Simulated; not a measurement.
## Dielectric response of Li2O (111) films: cost of one run

Plane-wave DFT, PBE, built-in PAW (set soft_1); PAW set soft_1. The cell holds 15 atoms.

Contents of input.yaml:

```yaml
crystal:
  lattice:
    - [3.26683333, 0.0, 0.0]
    - [-1.63341666, 2.82916065, 0.0]
    - [0.0, 0.0, 30.0031120965]
  atoms:
    - { symbol: Li, position: [0.66666667, 0.33333333, 0.2999688823] }
    - { symbol: O, position: [0.33333333, 0.66666667, 0.322194562] }
    - { symbol: Li, position: [0.0, 0.0, 0.3444202418] }
[... 6 atom lines left out ...]
    - { symbol: Li, position: [0.66666667, 0.33333333, 0.5666770392] }
    - { symbol: O, position: [0.33333333, 0.66666667, 0.588902719] }
    - { symbol: Li, position: [0.0, 0.0, 0.6111283987] }
    - { symbol: Li, position: [0.33333333, 0.66666667, 0.6555797582] }
    - { symbol: O, position: [0.0, 0.0, 0.677805438] }
    - { symbol: Li, position: [0.66666667, 0.33333333, 0.7000311177] }
kpoints:
  mp_grid: { grid: [12, 12, 1] }
hamiltonian:
  xc: pbe
  pseudopotentials: { kind: paw, paw: { folder: soft_1 } }
scf:
  occupations: { method: fixed }
  convergence: { dr2_threshold: 1.0e-09 }
efield:
  axis: 3
  dipole_correction: true
  ramp_position: 0.97
  ramp_width: 0.06
relax:
  f_tol: 0.003
  max_steps: 100
output:
  eigenvalues: true
  dos: { projected: true, e_range: [-7, 7] }
  write_potential: true
  write_density: true
  volumetric_format: npy
checkpoint:
  write: rel5.run
  compress: false
  write_wavefunctions: false
```

Started as:

```bash
$ dft run input.yaml --threads 4 --pin off --max-ram 8192MiB --backend cpu --events-out ev --progress --plain --runs-dir out
```

The cutoff in use is 420 eV. For reference, a run of the same kind (6 atoms, 19 k-points, 18 bands and 4,069 plane waves; 29 SCF cycles) took 6.2 s and 0.41 GiB on the same hardware.

Q: Estimate wall time and peak memory on 4 threads of Arm Neoverse V1, shared host.

A cutoff of 420 eV is a sphere of radius 10.5 Å⁻¹, so a cell of 277 Å³ holds about V·G³/6π² = 5,419 plane waves. At two electrons a band, the 60 electrons need 30 bands, and 15 more are carried. Symmetry cuts the 12×12×1 mesh from 144 to 19 points. The run has 19 k-points, 45 bands and 5,537 plane waves. Taking the work of a cycle as k-points × spins × bands × plane waves, that is 3.4 times the reference, or 21 s at the reference's 29 cycles. The run needed 39 SCF cycles over 4 ionic steps, which makes it about 28 s. One copy of the wavefunctions takes 0.071 GiB at 16 bytes a coefficient, against 0.021 GiB in the reference; grids, projectors and work arrays come on top. Measured: about 35 s, with a peak of 0.7 GiB. The estimate holds within 25 %.

[Logs are printed without paths, hosts, clocks, repeated set-up lines and the standing remarks that a program may print on its own settings, such as how far it seeks lower states.]

[Hosts, paths, dates, database ids (printed as entryN), source tags and the programs' standing remarks are cut or masked in the printed files.]

[Maps of the electrostatic potential energy from the program leave out the sawtooth potential of an applied field or a dipole correction, so their vacuum need not be flat; planar profiles and work functions include it.]
